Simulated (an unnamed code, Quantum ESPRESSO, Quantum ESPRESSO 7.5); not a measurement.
## Ge chain with one bond drawn out by 1.0 Å: ballistic transmission

How well does the junction conduct in the ballistic limit? It is: Ge chain with one bond drawn out by 1.0 Å.

Program: Quantum ESPRESSO 7.5. Level of theory: plane-wave DFT, PBE, GBRV ultrasoft pseudopotentials (cross-check by the unnamed code with PAW datasets). Results are calculated unless marked as measured.

### Step 1. Starting point

The cell holds 10 atoms: 10 Ge. Its edges and angles: a = 7.500 Å, b = 7.500 Å, c = 24.500 Å, α = 90.0°, β = 90.0°, γ = 90.0°. Regions: left lead, 5 atoms (5 Ge); right lead, 5 atoms (5 Ge). Vacuum lies along a and b. The structure is stacked along c, and the current runs across the ab planes.

### Step 2. SCF with pw.x

One periodic cell holds a stretch of lead, the junction and more lead; the atoms stay as built.

The input, scf.in:

```
&control
  prefix = 'scf'
  outdir = './out'
  pseudo_dir = './pseudo'
  calculation = 'scf'
  tprnfor = .true.
/
&system
  ibrav = 0
  nat = 10
  ntyp = 1
  ecutwfc = 34
  ecutrho = 170
  occupations = 'smearing'
  smearing = 'mv'
  degauss = 0.01
/
&electrons
  conv_thr = 1e-07
  mixing_beta = 0.25
  electron_maxstep = 120
  mixing_mode = 'local-TF'
/
ATOMIC_SPECIES
  Ge  72.6300  ge_pbe_v1.4.uspp.F.UPF
CELL_PARAMETERS angstrom
  7.50000000000000 0.00000000000000 0.00000000000000
  0.00000000000000 7.50000000000000 0.00000000000000
  0.00000000000000 0.00000000000000 24.50000000000000
ATOMIC_POSITIONS crystal
  Ge  0.500000000000 0.500000000000 0.000000000000
  Ge  0.500000000000 0.500000000000 0.095918367347
  Ge  0.500000000000 0.500000000000 0.191836734694
  Ge  0.500000000000 0.500000000000 0.287755102041
  Ge  0.500000000000 0.500000000000 0.383673469388
  Ge  0.500000000000 0.500000000000 0.520408163265
  Ge  0.500000000000 0.500000000000 0.616326530612
  Ge  0.500000000000 0.500000000000 0.712244897959
  Ge  0.500000000000 0.500000000000 0.808163265306
  Ge  0.500000000000 0.500000000000 0.904081632653
K_POINTS automatic
  1 1 3 0 0 0
```

On the command line:

```console
$ OMP_NUM_THREADS=1 mpirun -n 2 pw.x -nk 1 -in scf.in > scf.out
```

Output:

```text
Program PWSCF v.7.5 starts
[citation notice left out]

     Parallel version (MPI & OpenMP), running on       2 processor cores
     Number of MPI processes:                 2
     Threads/MPI process:                     1

     MPI processes distributed on     1 nodes
[...]
Current dimensions of program PWSCF are:
     Max number of different atomic species (ntypx) = 10
     Max number of k-points (npk) =  40000
     Max angular momentum in pseudopotentials (lmaxx) =  4
     Message from routine setup:
     using ibrav=0 with symmetry is DISCOURAGED, use correct ibrav instead

     R & G space division:  proc/nbgrp/npool/nimage =       2
     Subspace diagonalization in iterative solution of the eigenvalue problem:
     a serial algorithm will be used

     Parallelization info
     --------------------
     sticks:   dense  smooth     PW     G-vecs:    dense   smooth      PW
     Min        1354    1088    276               174022   124528   15966
     Max        1355    1089    277               174039   124539   15977
     Sum        2709    2177    553               348061   249067   31943

     Using Slab Decomposition

     bravais-lattice index     =            0
     lattice parameter (alat)  =      14.1729  a.u.
     unit-cell volume          =    9300.0485 (a.u.)^3
     number of atoms/cell      =           10
     number of atomic types    =            1
     number of electrons       =       140.00
     number of Kohn-Sham states=           84
     kinetic-energy cutoff     =      34.0000  Ry
     charge density cutoff     =     170.0000  Ry
     scf convergence threshold =      1.0E-07
     mixing beta               =       0.2500
     number of iterations used =            8  local-TF  mixing
     Exchange-correlation=  SLA  PW   PBX  PBC
                           (   1   4   3   4   0   0   0)

     celldm(1)=  14.172946  celldm(2)=   0.000000  celldm(3)=   0.000000
     celldm(4)=   0.000000  celldm(5)=   0.000000  celldm(6)=   0.000000

     crystal axes: (cart. coord. in units of alat)
               a(1) = (   1.000000   0.000000   0.000000 )
               a(2) = (   0.000000   1.000000   0.000000 )
               a(3) = (   0.000000   0.000000   3.266667 )

     reciprocal axes: (cart. coord. in units 2 pi/alat)
               b(1) = (  1.000000  0.000000  0.000000 )
               b(2) = (  0.000000  1.000000  0.000000 )
               b(3) = (  0.000000  0.000000  0.306122 )

     PseudoPot. # 1 for Ge read from file:
     ./pseudo/ge_pbe_v1.4.uspp.F.UPF
     Pseudo is Ultrasoft + core correction, Zval = 14.0
     Generated by new atomic code, or converted to UPF format
     Using radial grid of  873 points,  6 beta functions with:
                l(1) =   0
                l(2) =   0
                l(3) =   1
                l(4) =   1
                l(5) =   2
                l(6) =   2
     Q(r) pseudized with  8 coefficients,  rinner =    1.400   1.400   1.400
                                                       1.400   1.400

     atomic species   valence    mass     pseudopotential
     Ge               14.00    72.63000     Ge( 1.00)

      8 Sym. Ops. (no inversion) found

   Cartesian axes

     site n.     atom                  positions (alat units)
         1        Ge     tau(   1) = (   0.5000000   0.5000000   0.0000000  )
         2        Ge     tau(   2) = (   0.5000000   0.5000000   0.3133333  )
         3        Ge     tau(   3) = (   0.5000000   0.5000000   0.6266667  )
         4        Ge     tau(   4) = (   0.5000000   0.5000000   0.9400000  )
         5        Ge     tau(   5) = (   0.5000000   0.5000000   1.2533333  )
         6        Ge     tau(   6) = (   0.5000000   0.5000000   1.7000000  )
         7        Ge     tau(   7) = (   0.5000000   0.5000000   2.0133333  )
         8        Ge     tau(   8) = (   0.5000000   0.5000000   2.3266667  )
         9        Ge     tau(   9) = (   0.5000000   0.5000000   2.6400000  )
        10        Ge     tau(  10) = (   0.5000000   0.5000000   2.9533333  )

     number of k points=     2  Marzari-Vanderbilt smearing, width (Ry)=  0.0100
                       cart. coord. in units 2pi/alat
        k(    1) = (   0.0000000   0.0000000   0.0000000), wk =   0.6666667
        k(    2) = (   0.0000000   0.0000000   0.1020408), wk =   1.3333333

     Dense  grid:   348061 G-vectors     FFT dimensions: (  60,  60, 200)

     Smooth grid:   249067 G-vectors     FFT dimensions: (  54,  54, 180)

     Estimated max dynamical RAM per process >     770.04 MB

     Estimated total dynamical RAM >       1.50 GB

     Check: negative core charge=   -0.000002

     Initial potential from superposition of free atoms

     starting charge     139.9913, renormalised to     140.0000

     negative rho (up, down):  1.768E-06 0.000E+00
     Starting wfcs are   90 randomized atomic wfcs

     total cpu time spent up to now is        5.5 secs

     per-process dynamical memory:   202.7 Mb

     Self-consistent Calculation

     iteration #  1     ecut=    34.00 Ry     beta= 0.25
     Davidson diagonalization with overlap
     ethr =  1.00E-02,  avg # of iterations =  2.0

     Threshold (ethr) on eigenvalues was too large:
     Diagonalizing with lowered threshold

     Davidson diagonalization with overlap
     ethr =  2.81E-04,  avg # of iterations =  2.0

     total cpu time spent up to now is       31.0 secs

     total energy              =   -2135.35455797 Ry
     estimated scf accuracy    <       0.40786147 Ry

     iteration #  2     ecut=    34.00 Ry     beta= 0.25
[...]
total energy              =   -2135.29828395 Ry
     estimated scf accuracy    <       0.23910122 Ry

     iteration #  3     ecut=    34.00 Ry     beta= 0.25
[...]
negative rho (up, down):  8.306E-08 0.000E+00

[...]
total energy              =   -2135.31305802 Ry
     estimated scf accuracy    <       0.02929168 Ry

     iteration #  4     ecut=    34.00 Ry     beta= 0.25
[...]
negative rho (up, down):  1.941E-08 0.000E+00

[...]
total energy              =   -2135.31111303 Ry
     estimated scf accuracy    <       0.11246546 Ry

     iteration #  5     ecut=    34.00 Ry     beta= 0.25
[...]
total energy              =   -2135.31003814 Ry
     estimated scf accuracy    <       0.03275287 Ry

     iteration #  6     ecut=    34.00 Ry     beta= 0.25
[...]
total energy              =   -2135.30962746 Ry
     estimated scf accuracy    <       0.00792616 Ry

     iteration #  7     ecut=    34.00 Ry     beta= 0.25
[...]
negative rho (up, down):  7.288E-05 0.000E+00

[...]
total energy              =   -2135.31009387 Ry
     estimated scf accuracy    <       0.00046981 Ry

     iteration #  8     ecut=    34.00 Ry     beta= 0.25
[...]
negative rho (up, down):  5.253E-05 0.000E+00

[...]
total energy              =   -2135.31017277 Ry
     estimated scf accuracy    <       0.00005079 Ry

     iteration #  9     ecut=    34.00 Ry     beta= 0.25
[...]
negative rho (up, down):  8.219E-05 0.000E+00

[...]
total energy              =   -2135.31020011 Ry
     estimated scf accuracy    <       0.00008097 Ry

     iteration # 10     ecut=    34.00 Ry     beta= 0.25
[...]
negative rho (up, down):  1.328E-04 0.000E+00

[...]
total energy              =   -2135.31020619 Ry
     estimated scf accuracy    <       0.00000192 Ry

     iteration # 11     ecut=    34.00 Ry     beta= 0.25
[...]
negative rho (up, down):  1.488E-04 0.000E+00

[...]
total energy              =   -2135.31020641 Ry
     estimated scf accuracy    <       0.00000105 Ry

     iteration # 12     ecut=    34.00 Ry     beta= 0.25
[...]
negative rho (up, down):  1.351E-04 0.000E+00

[...]
total energy              =   -2135.31020643 Ry
     estimated scf accuracy    <       0.00000090 Ry

     iteration # 13     ecut=    34.00 Ry     beta= 0.25
[...]
negative rho (up, down):  1.307E-04 0.000E+00

[...]
total energy              =   -2135.31020658 Ry
     estimated scf accuracy    <       0.00000010 Ry

     iteration # 14     ecut=    34.00 Ry     beta= 0.25
[...]
negative rho (up, down):  1.296E-04 0.000E+00

[...]
End of self-consistent calculation

          k = 0.0000 0.0000 0.0000 ( 31077 PWs)   bands (ev):

   -27.4854 -27.4505 -27.4095 -27.3611 -27.3337 -27.3254 -27.3254 -27.3226
   -27.3224 -27.3222 -27.3222 -27.3213 -27.3213 -27.2701 -27.2701 -27.2677
   -27.2677 -27.2486 -27.2486 -27.2485 -27.2484 -27.2130 -27.2130 -27.1656
   -27.1077 -27.1077 -27.1045 -27.1045 -27.0893 -27.0890 -26.9834 -26.9834
   -26.9806 -26.9805 -26.9805 -26.9803 -26.9702 -26.9661 -26.9661 -26.8928
   -26.8149 -26.8149 -26.8148 -26.8148 -26.8100 -26.8100 -26.8099 -26.8098
   -26.7908 -26.7869 -12.5653 -12.3678 -12.0894 -11.5871 -11.2417 -10.4357
    -9.7907  -8.6155  -7.8436  -6.1768  -5.5779  -3.7527  -3.7527  -3.5468
    -3.5468  -3.4318  -3.3088  -3.3088  -2.7614  -2.7614  -2.6576  -2.5075
    -2.5075  -1.6252  -1.6252  -1.1153  -1.1153  -0.1296   0.0022   0.0022
     0.5001   0.5001   0.5591   0.7856

          k = 0.0000 0.0000 0.1020 ( 31130 PWs)   bands (ev):

   -27.4853 -27.4533 -27.4044 -27.3687 -27.3301 -27.3254 -27.3254 -27.3226
   -27.3223 -27.3223 -27.3221 -27.3214 -27.3214 -27.2701 -27.2701 -27.2678
   -27.2678 -27.2487 -27.2486 -27.2484 -27.2484 -27.2130 -27.2130 -27.1658
   -27.1078 -27.1078 -27.1047 -27.1045 -27.0892 -27.0889 -26.9836 -26.9836
   -26.9806 -26.9805 -26.9804 -26.9802 -26.9700 -26.9661 -26.9661 -26.8931
   -26.8150 -26.8150 -26.8149 -26.8149 -26.8101 -26.8100 -26.8098 -26.8098
   -26.7904 -26.7874 -12.5626 -12.3797 -12.0610 -11.6527 -11.1473 -10.5505
    -9.6444  -8.8153  -7.5867  -6.5698  -5.1173  -3.9521  -3.7454  -3.7454
    -3.5776  -3.5776  -3.2430  -3.2430  -2.8950  -2.8950  -2.3386  -2.3386
    -2.0691  -1.8068  -1.8068  -0.9054  -0.9054  -0.8167  -0.2420  -0.2420
     0.7280   0.7280   1.3049   1.3050

     the Fermi energy is    -2.7017 ev

!    total energy              =   -2135.31020645 Ry
     estimated scf accuracy    <       0.00000005 Ry
     smearing contrib. (-TS)   =       0.00216615 Ry
     internal energy E=F+TS    =   -2135.31237260 Ry

     The total energy is F=E-TS. E is the sum of the following terms:
     one-electron contribution =   -2770.43042108 Ry
     hartree contribution      =    1459.41908256 Ry
     xc contribution           =    -581.18576627 Ry
     ewald contribution        =    -243.11526782 Ry

     convergence has been achieved in  14 iterations

     negative rho (up, down):  1.296E-04 0.000E+00

     Forces acting on atoms (cartesian axes, Ry/au):

     atom    1 type  1   force =     0.00000000    0.00000000    0.02514078
     atom    2 type  1   force =     0.00000000    0.00000000    0.00254592
     atom    3 type  1   force =     0.00000000    0.00000000    0.01043509
     atom    4 type  1   force =     0.00000000    0.00000000    0.00953399
     atom    5 type  1   force =     0.00000000    0.00000000   -0.01188068
     atom    6 type  1   force =     0.00000000    0.00000000    0.01186899
     atom    7 type  1   force =     0.00000000    0.00000000   -0.00952828
     atom    8 type  1   force =     0.00000000    0.00000000   -0.01043381
     atom    9 type  1   force =     0.00000000    0.00000000   -0.00253888
     atom   10 type  1   force =     0.00000000    0.00000000   -0.02514313

     Total force =     0.044256     Total SCF correction =     0.000810

[...]
=------------------------------------------------------------------------------=
   JOB DONE.
=------------------------------------------------------------------------------=
```

Wall time 3.5 min (2 MPI ranks of Arm Neoverse N1, shared host); peak memory 1.5 GiB; 7 min of CPU time.

Read from the output:

- free energy: -29052.3754 eV
- Fermi energy: -2.702 eV

The program's own clock; routines nest. Time by routine:

| routine | wall time (s) | calls |
| --- | --- | --- |
| PWSCF | 209.9 | 1 |
| electrons | 201.2 | 1 |
| c_bands | 126.8 | 15 |
| cegterg | 123.7 | 30 |
| h_psi | 86.45 | 108 |
| fftw | 77.46 | 13566 |
| vloc_psi | 67.4 | 108 |
| sum_band | 36.24 | 15 |
| mix_rho | 21.14 | 15 |
| newd | 14.96 | 15 |
| calbec | 14.47 | 146 |
| ffts | 13.36 | 1629 |
| add_vuspsi | 9.23 | 108 |
| h_psi:calbec | 9.22 | 108 |

The run needed 14 iterations to bring the estimated error under 1e-07 Ry; the largest force on any atom, held or free, is 0.65 eV/Å.

(Continued in part 2 of 4.)

[Logs are printed without paths, hosts, clocks, repeated set-up lines and the standing remarks that a program may print on its own settings, such as how far it seeks lower states.]

[Hosts, paths, dates, database ids (printed as entryN), source tags and the programs' standing remarks are cut or masked in the printed files.]

[Maps of the electrostatic potential energy from the unnamed code leave out the sawtooth potential of an applied field or a dipole correction, so their vacuum need not be flat; planar profiles and work functions include it.]
